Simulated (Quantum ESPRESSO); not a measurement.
# CdSe (F-43m): a volume series of phonon spectra, part 2 of 8

Aim: how the vibrations of CdSe shift with volume, and the expansion that follows. The starting cell is a computed one from a database.

Quantum ESPRESSO 7.5; DFT PBE, scalar-relativistic, plane waves, GBRV ultrasoft pseudopotentials.

So far. Step 2 (A first coarse run): The start is under 1.3 GPa at this level and looks like an insulator or semiconductor on this mesh.

## Step 3: Relaxation

The vibrations must be taken about the equilibrium of this functional, not about the starting cell, so the structure is relaxed.

Input file relax.in:

```
&CONTROL
  calculation   = 'vc-relax'
  prefix        = 'x'
  outdir        = './tmp'
  pseudo_dir    = './pseudo'
  tprnfor       = .true.
  tstress       = .true.
  forc_conv_thr = 2.0d-05
  etot_conv_thr = 1.0d-07
  nstep         = 40
/
&SYSTEM
  ibrav       = 0
  nat         = 2
  ntyp        = 2
  ecutwfc     = 40.0
  ecutrho     = 240.0
  occupations = 'fixed'
  nbnd        = 11
/
&ELECTRONS
  conv_thr         = 1.0d-11
  mixing_beta      = 0.7
  electron_maxstep = 100
/
&IONS
/
&CELL
  press_conv_thr = 0.1
/
ATOMIC_SPECIES
 Cd    112.4140  Cd.upf
 Se     78.9710  Se.upf
CELL_PARAMETERS angstrom
     0.000000000    3.070271199    3.070271199
     3.070271199    0.000000000    3.070271199
     3.070271199    3.070271199    0.000000000
ATOMIC_POSITIONS crystal
 Cd     0.000000000   0.000000000   0.000000000
 Se     0.750000000   0.750000000   0.750000000
K_POINTS automatic
 10 10 10 0 0 0
```

On the command line:

```
OMP_NUM_THREADS=1 mpirun -n 8 pw.x -nk 8 -in relax.in > relax.out
```

What it wrote:

```text
[banner, memory and clock lines left out]
Program PWSCF v.7.5

     Message from routine setup:
     using ibrav=0 with symmetry is DISCOURAGED, use correct ibrav instead

     G-vector sticks info

     bravais-lattice index     =            0
     lattice parameter (alat)  =       8.2052  a.u.
     unit-cell volume          =     390.6221 (a.u.)^3
     number of atoms/cell      =            2
     number of atomic types    =            2
     number of electrons       =        18.00
     number of Kohn-Sham states=           11
     kinetic-energy cutoff     =      40.0000  Ry
     charge density cutoff     =     240.0000  Ry
     scf convergence threshold =      1.0E-11
     mixing beta               =       0.7000
     number of iterations used =            8  plain     mixing
     energy convergence thresh.=      1.0E-07
     force convergence thresh. =      2.0E-05
     press convergence thresh. =      1.0E-01
     Exchange-correlation= SLA  PW   PBE  PBE
                           (   1   4   3   4   0   0   0)
     nstep                     =           40

     celldm(1)=   8.205227  celldm(2)=   0.000000  celldm(3)=   0.000000
     celldm(4)=   0.000000  celldm(5)=   0.000000  celldm(6)=   0.000000

     crystal axes: (cart. coord. in units of alat)
               a(1) = (   0.000000   0.707107   0.707107 )
               a(2) = (   0.707107   0.000000   0.707107 )
               a(3) = (   0.707107   0.707107   0.000000 )

     reciprocal axes: (cart. coord. in units 2 pi/alat)
               b(1) = ( -0.707107  0.707107  0.707107 )
               b(2) = (  0.707107 -0.707107  0.707107 )
               b(3) = (  0.707107  0.707107 -0.707107 )

     PseudoPot. # 1 for Cd read from file:
     ./pseudo/Cd.upf
     Pseudo is Ultrasoft + core correction, Zval = 12.0
     Using radial grid of  889 points,  6 beta functions with:
                l(1) =   0
                l(2) =   0
                l(3) =   1
                l(4) =   1
                l(5) =   2
                l(6) =   2
     Q(r) pseudized with  6 coefficients,  rinner =    1.000   1.000   1.000
                                                       1.000   1.000

     PseudoPot. # 2 for Se read from file:
     ./pseudo/Se.upf
     Pseudo is Ultrasoft + core correction, Zval =  6.0
     Using radial grid of  877 points,  6 beta functions with:
                l(1) =   0
                l(2) =   0
                l(3) =   1
                l(4) =   1
                l(5) =   2
                l(6) =   2
     Q(r) pseudized with  8 coefficients,  rinner =    1.300   1.300   1.300
                                                       1.300   1.300

     atomic species   valence    mass     pseudopotential
     Cd               12.00   112.41400     Cd( 1.00)
     Se                6.00    78.97100     Se( 1.00)

     24 Sym. Ops. (no inversion) found

   Cartesian axes

     site n.     atom                  positions (alat units)
         1        Cd     tau(   1) = (   0.0000000   0.0000000   0.0000000  )
         2        Se     tau(   2) = (   1.0606602   1.0606602   1.0606602  )

     number of k points=    47
                       cart. coord. in units 2pi/alat
        k(    1) = (   0.0000000   0.0000000   0.0000000), wk =   0.0020000
        k(    2) = (   0.0707107   0.0707107  -0.0707107), wk =   0.0160000
        k(    3) = (   0.1414214   0.1414214  -0.1414214), wk =   0.0160000
        k(    4) = (   0.2121320   0.2121320  -0.2121320), wk =   0.0160000
        k(    5) = (   0.2828427   0.2828427  -0.2828427), wk =   0.0160000
        k(    6) = (  -0.3535534  -0.3535534   0.3535534), wk =   0.0080000
        k(    7) = (   0.1414214  -0.0000000   0.0000000), wk =   0.0120000
        k(    8) = (   0.2121320   0.0707107  -0.0707107), wk =   0.0480000
        k(    9) = (   0.2828427   0.1414214  -0.1414214), wk =   0.0480000
        k(   10) = (   0.3535534   0.2121320  -0.2121320), wk =   0.0480000
        k(   11) = (  -0.2828427  -0.4242641   0.4242641), wk =   0.0480000
        k(   12) = (  -0.2121320  -0.3535534   0.3535534), wk =   0.0480000
        k(   13) = (  -0.1414214  -0.2828427   0.2828427), wk =   0.0480000
        k(   14) = (  -0.0707107  -0.2121320   0.2121320), wk =   0.0480000
        k(   15) = (   0.0000000  -0.1414214   0.1414214), wk =   0.0240000
        k(   16) = (   0.2828427  -0.0000000   0.0000000), wk =   0.0120000
[...]
Dense  grid:    24357 G-vectors     FFT dimensions: (  45,  45,  45)

     Smooth grid:    13371 G-vectors     FFT dimensions: (  36,  36,  36)

     Check: negative core charge=   -0.000001

     Initial potential from superposition of free atoms

     starting charge      17.4999, renormalised to      18.0000

     negative rho (up, down):  2.292E-02 0.000E+00
     Starting wfcs are   13 randomized atomic wfcs

     per-process dynamical memory:    33.5 Mb

     Self-consistent Calculation

     iteration #  1     ecut=    40.00 Ry     beta= 0.70
     Davidson diagonalization with overlap
     ethr =  1.00E-02,  avg # of iterations =  2.3

     Threshold (ethr) on eigenvalues was too large:
     Diagonalizing with lowered threshold

     Davidson diagonalization with overlap
     ethr =  4.98E-04,  avg # of iterations =  2.1

     negative rho (up, down):  2.206E-02 0.000E+00

     total energy              =    -158.37684635 Ry
     estimated scf accuracy    <       0.09150122 Ry

     iteration #  2     ecut=    40.00 Ry     beta= 0.70
     Davidson diagonalization with overlap
     ethr =  5.08E-04,  avg # of iterations =  2.3

     negative rho (up, down):  2.266E-02 0.000E+00

     total energy              =    -158.40817397 Ry
     estimated scf accuracy    <       0.04723328 Ry

     iteration #  3     ecut=    40.00 Ry     beta= 0.70
     Davidson diagonalization with overlap
     ethr =  2.62E-04,  avg # of iterations =  2.0

     negative rho (up, down):  2.283E-02 0.000E+00

     total energy              =    -158.41725310 Ry
     estimated scf accuracy    <       0.00050875 Ry

     iteration #  4     ecut=    40.00 Ry     beta= 0.70
     Davidson diagonalization with overlap
     ethr =  2.83E-06,  avg # of iterations =  6.0

     negative rho (up, down):  2.284E-02 0.000E+00

     total energy              =    -158.41747083 Ry
     estimated scf accuracy    <       0.00016388 Ry

     iteration #  5     ecut=    40.00 Ry     beta= 0.70
     Davidson diagonalization with overlap
     ethr =  9.10E-07,  avg # of iterations =  2.5

     negative rho (up, down):  2.284E-02 0.000E+00

     total energy              =    -158.41748128 Ry
[...]
k(   42) = (  -0.0701055  -0.4907384   0.6309494), wk =   0.0960000
        k(   43) = (   0.0000000  -0.4206329   0.5608439), wk =   0.0480000
        k(   44) = (  -0.7010549   0.1402110   0.0000000), wk =   0.0240000
        k(   45) = (  -0.1402110  -0.4206329   0.7010549), wk =   0.0480000
        k(   46) = (  -0.0701055  -0.3505274   0.6309494), wk =   0.0480000
        k(   47) = (  -0.7010549   0.2804220   0.0000000), wk =   0.0240000

     Dense  grid:    25125 G-vectors     FFT dimensions: (  45,  45,  45)

     Smooth grid:    13731 G-vectors     FFT dimensions: (  36,  36,  36)

     Check: negative core charge=   -0.000001

     Initial potential from superposition of free atoms

     starting charge      17.4999, renormalised to      18.0000

[...]
Starting wfcs are   13 randomized atomic wfcs

     per-process dynamical memory:    37.8 Mb

     Self-consistent Calculation

[...]
c_bands:  1 eigenvalues not converged
     c_bands:  1 eigenvalues not converged
[...]
total energy              =    -158.41808657 Ry
[...]
iteration #  7     ecut=    40.00 Ry     beta= 0.70
     Davidson diagonalization with overlap
     ethr =  1.01E-08,  avg # of iterations =  4.0

[...]
total energy              =    -158.41808711 Ry
     estimated scf accuracy    <       0.00000066 Ry

     iteration #  8     ecut=    40.00 Ry     beta= 0.70
     Davidson diagonalization with overlap
     ethr =  3.68E-09,  avg # of iterations =  2.5

[...]
total energy              =    -158.41808694 Ry
     estimated scf accuracy    <       0.00000036 Ry

     iteration #  9     ecut=    40.00 Ry     beta= 0.70
     Davidson diagonalization with overlap
     ethr =  2.00E-09,  avg # of iterations =  2.1

     negative rho (up, down):  2.295E-02 0.000E+00

     total energy              =    -158.41808705 Ry
     estimated scf accuracy    <          7.1E-09 Ry

     iteration # 10     ecut=    40.00 Ry     beta= 0.70
     Davidson diagonalization with overlap
     ethr =  3.96E-11,  avg # of iterations =  6.3

     negative rho (up, down):  2.295E-02 0.000E+00

     total energy              =    -158.41808706 Ry
     estimated scf accuracy    <          3.1E-10 Ry

     iteration # 11     ecut=    40.00 Ry     beta= 0.70
     Davidson diagonalization with overlap
     ethr =  1.75E-12,  avg # of iterations =  5.0

     negative rho (up, down):  2.296E-02 0.000E+00

     total energy              =    -158.41808706 Ry
     estimated scf accuracy    <          1.4E-10 Ry

     iteration # 12     ecut=    40.00 Ry     beta= 0.70
     Davidson diagonalization with overlap
     ethr =  7.99E-13,  avg # of iterations =  2.1

     negative rho (up, down):  2.296E-02 0.000E+00

     total energy              =    -158.41808706 Ry
     estimated scf accuracy    <          7.4E-12 Ry

     iteration # 13     ecut=    40.00 Ry     beta= 0.70
     Davidson diagonalization with overlap
     ethr =  1.00E-13,  avg # of iterations =  4.1

     negative rho (up, down):  2.296E-02 0.000E+00

     total energy              =    -158.41808706 Ry
     estimated scf accuracy    <          5.7E-13 Ry

     iteration # 14     ecut=    40.00 Ry     beta= 0.70
     Davidson diagonalization with overlap
     ethr =  1.00E-13,  avg # of iterations =  1.0

     negative rho (up, down):  2.296E-02 0.000E+00

     End of self-consistent calculation

          k = 0.0000 0.0000 0.0000 (  1687 PWs)   bands (ev):

[...]
k = 0.1402-0.0000 0.0000 (  1731 PWs)   bands (ev):

[...]
k = 0.2103 0.0701-0.0701 (  1727 PWs)   bands (ev):

[...]
k = 0.2804 0.1402-0.1402 (  1714 PWs)   bands (ev):

[...]
k = 0.3505 0.2103-0.2103 (  1696 PWs)   bands (ev):

[...]
k = 0.0000-0.1402 0.1402 (  1735 PWs)   bands (ev):

[...]
k = 0.2804-0.0000 0.0000 (  1736 PWs)   bands (ev):

[...]
k = 0.3505 0.0701-0.0701 (  1705 PWs)   bands (ev):

[...]
k = 0.4206 0.1402-0.1402 (  1703 PWs)   bands (ev):

[...]
k = 0.0000-0.2804 0.2804 (  1714 PWs)   bands (ev):

[...]
k = 0.4206-0.0000 0.0000 (  1712 PWs)   bands (ev):

[...]
k = 0.4907 0.0701-0.0701 (  1709 PWs)   bands (ev):

[...]
k = 0.5608-0.0000 0.0000 (  1712 PWs)   bands (ev):

[...]
k =-0.7011 0.0000 0.0000 (  1724 PWs)   bands (ev):

[...]
k = 0.2804 0.1402 0.0000 (  1712 PWs)   bands (ev):

[...]
k = 0.3505 0.2103-0.0701 (  1712 PWs)   bands (ev):

[...]
k =-0.2103-0.3505 0.4907 (  1714 PWs)   bands (ev):

[...]
k = 0.4206 0.1402-0.0000 (  1699 PWs)   bands (ev):

[...]
k =-0.2103-0.4907 0.6309 (  1710 PWs)   bands (ev):

[...]
k =-0.1402-0.4206 0.5608 (  1715 PWs)   bands (ev):

[...]
k =-0.0701-0.3505 0.4907 (  1719 PWs)   bands (ev):

[...]
k = 0.0000-0.2804 0.4206 (  1712 PWs)   bands (ev):

    -7.3074  -2.9587  -2.9510  -2.7849  -2.7368  -2.5528   1.2471   2.8132
     3.7803   8.4643  10.1087

          k =-0.1402-0.5608 0.7011 (  1701 PWs)   bands (ev):

    -7.2473  -2.9086  -2.8927  -2.8369  -2.7109  -2.4878   1.0588   2.9321
     3.1109   8.4773   8.7095

          k =-0.0701-0.4907 0.6309 (  1707 PWs)   bands (ev):

    -7.2204  -2.9164  -2.8883  -2.8096  -2.7210  -2.3846   0.9134   2.5858
     3.0616   8.6477   9.3380

          k = 0.0000-0.4206 0.5608 (  1705 PWs)   bands (ev):

    -7.2242  -2.9310  -2.8987  -2.7845  -2.7365  -2.3595   0.9178   2.3659
     3.2377   8.7717  10.0027

          k =-0.7011 0.1402 0.0000 (  1708 PWs)   bands (ev):

    -7.2100  -2.9018  -2.8699  -2.8276  -2.7089  -2.3987   0.8540   2.8608
     2.8705   8.3659   8.6966

          k =-0.1402-0.4206 0.7011 (  1701 PWs)   bands (ev):

    -7.2370  -2.9228  -2.9144  -2.7915  -2.7319  -2.4032   0.9828   2.5736
     3.1480   9.0993   9.6614

          k =-0.0701-0.3505 0.6309 (  1712 PWs)   bands (ev):

    -7.2204  -2.9222  -2.9045  -2.7783  -2.7421  -2.3517   0.9202   2.4786
     3.0026   9.2313   9.9675

          k =-0.7011 0.2804 0.0000 (  1710 PWs)   bands (ev):

    -7.2103  -2.9060  -2.9012  -2.7895  -2.7347  -2.3426   0.9106   2.6633
     2.6991   9.3255   9.4891

     highest occupied, lowest unoccupied level (ev):     4.6800    5.1505

!    total energy              =    -158.41808706 Ry
     estimated scf accuracy    <          6.3E-14 Ry

     The total energy is the sum of the following terms:
     one-electron contribution =     -43.59678077 Ry
     hartree contribution      =      34.64248274 Ry
     xc contribution           =     -69.08573723 Ry
     ewald contribution        =     -80.37805180 Ry

     convergence has been achieved in  14 iterations

     negative rho (up, down):  2.296E-02 0.000E+00

     Forces acting on atoms (cartesian axes, Ry/au):

     atom    1 type  1   force =     0.00000000   -0.00000000   -0.00000000
     atom    2 type  2   force =    -0.00000000    0.00000000    0.00000000

     Total force =     0.000000     Total SCF correction =     0.000000

     Computing stress (Cartesian axis) and pressure

     negative rho (up, down):  2.296E-02 0.000E+00
          total   stress  (Ry/bohr**3)                   (kbar)     P=        0.64
   0.00000434   0.00000000   0.00000000            0.64        0.00        0.00
   0.00000000   0.00000434  -0.00000000            0.00        0.64       -0.00
   0.00000000   0.00000000   0.00000434            0.00        0.00        0.64

     XML data file, charge density, pseudopotentials, collected wavefunctions
```

Wall time 41 s (8 MPI ranks of Arm Neoverse N1, shared host); 5.4 min of CPU time.

Relaxation path:

| step | energy less that of the first step (eV) | largest force (eV/Å) | volume (Å³) |
| --- | --- | --- | --- |
| 1 | 0.0000 | 0.0000 | 57.88 |
| 2 | -0.0028 | 0.0000 | 58.27 |
| 3 | -0.0048 | 0.0000 | 58.70 |
| 4 | -0.0061 | 0.0000 | 59.36 |
| 5 | -0.0061 | 0.0000 | 59.40 |
| 6 | -0.0061 | 0.0000 | 59.40 |
| 7 | -0.0080 | 0.0000 | 59.40 |

| conventional cell, symmetrised | before | after | change |
| --- | --- | --- | --- |
| a (Å) | 6.141 | 6.194 | +0.9 % |
| b (Å) | 6.141 | 6.194 | +0.9 % |
| c (Å) | 6.141 | 6.194 | +0.9 % |
| volume (Å³/atom) | 28.94 | 29.70 | +2.6 % |

Final coordinates:

```
CELL_PARAMETERS angstrom
0.00000 3.09678 3.09678
3.09678 0.00000 3.09678
3.09678 3.09678 0.00000
ATOMIC_POSITIONS crystal
Cd 0.00000 0.00000 0.00000
Se 0.75000 0.75000 0.75000
```

This step gave:

| Item | Value |
| --- | --- |
| volume per atom | 29.70 Å³ |
| pressure | 0.064 GPa |
| gap on the k-mesh | 0.4705 eV |

After the last step pw.x solved the final cell once more on a basis chosen for it, which moves the energy without moving the atoms.

(Part 2 of 8 ends here.)

[Logs are printed without paths, hosts, clocks, repeated set-up lines and the standing remarks that a program may print on its own settings, such as how far it seeks lower states.]

[Hosts, paths, dates, database ids (printed as entryN), source tags and the programs' standing remarks are cut or masked in the printed files.]

[A step with changed settings may run another functional than the one named; its input shows which.]

[Of the runs on displaced cells, only some may be shown.]
